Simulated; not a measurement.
```json
{"subject": "ZrS2 on WS2: bands of a van der Waals stack", "lattice_ang": [[6.3017, 0.0, 0.0], [-3.1508, 5.4574, 0.0], [0.0, 0.0, 23.196]], "atoms": [["S", 0.3354, 0.335, 0.6922], ["S", 0.665, 0.0004, 0.6922], ["S", 0.9996, 0.6646, 0.6922], ["Zr", 0.0, 0.0, 0.6314], ["Zr", 0.3333, 0.6667, 0.6297], ["Zr", 0.6667, 0.3333, 0.6291], ["S", 0.3306, 0.9996, 0.5682], ["S", 0.6689, 0.6694, 0.5682], ["S", 0.0004, 0.3311, 0.5682], ["S", 0.0002, 0.5022, 0.44], ["S", 0.0, 0.0, 0.4405], ["S", 0.4978, 0.498, 0.44], ["S", 0.502, 0.9998, 0.44], ["W", 0.1654, 0.3331, 0.3729], ["W", 0.1676, 0.8346, 0.3729], ["W", 0.6667, 0.3333, 0.3729], ["W", 0.6669, 0.8324, 0.3729], ["S", 0.0, 0.501, 0.3056], ["S", 0.0, 0.0, 0.3056], ["S", 0.499, 0.4991, 0.3056], ["S", 0.5009, 1.0, 0.3056]], "method": "DFT, PBEsol, plane-wave PAW, default files, scalar-relativistic", "program": "unnamed code", "settings_of_one_run": "cutoff 420 eV, 6×6×1 k-mesh, Fermi-Dirac occupations, smearing width 0.02 eV, photon energies (21.2, 60, 1486.7, 8047.8) eV, gaussian fwhm 0.45 eV, lorentzian fwhm at zero 0.2 eV, lorentzian slope 0.08 eV per eV, sample temperature 300 K, light unpolarised, analyser angle 90 deg from the beam (unpolarised) or the polarisation (linear), emission gaussian fwhm 0.5 eV, emission angle 60 deg from the normal, DOS method Gaussian, spectral half width 0.1 eV, supercell matrix ([2, 1, 0], [-1, 1, 0], [0, 0, 1]), paw, dipole on", "cost": "5 runs, 9.6 min in all on 4 threads of Arm Neoverse V1, shared host (the runs of this entry)", "notes": "The program’s warnings: gradients without spin orbit. At 1486.7 eV the valence spectrum has its highest listed peaks within 13 eV at 1.0 eV (W 5d), 3.0 eV (mixed, S 3p leading), 5.7 eV (W 5d) and 12.3 eV (S 3s), and the deeper Zr 4p line at 27.4 eV is higher still (without the spin–orbit splitting that a measurement shows). Spin–orbit coupling is left out, which matters for the heavy atoms here. Semilocal Kohn–Sham gaps are too small.", "results": {"least_gap_of_the_main_run_on_its_meshes_and_path": "0.44 eV", "ionisation_potential_upper_and_lower_face": "5.80 and 5.63 eV", "strongest_listed_peak_within_13_ev_of_the_zero_at_1486p7_ev": "12.3 eV binding, mostly S 3s", "strongest_listed_peak_within_13_ev_of_the_zero_at_21p2_ev": "3.0 eV binding, led by Zr 4d", "w_5d_centre_of_the_filled_part": "-3.97 eV (5.0 states an atom)"}}
```

[Logs are printed without paths, hosts, clocks, repeated set-up lines and the standing remarks that a program may print on its own settings, such as how far it seeks lower states.]

[Hosts, paths, dates, database ids (printed as entryN), source tags and the programs' standing remarks are cut or masked in the printed files.]

[Maps of the electrostatic potential energy from the program leave out the sawtooth potential of an applied field or a dipole correction, so their vacuum need not be flat; work functions include it.]
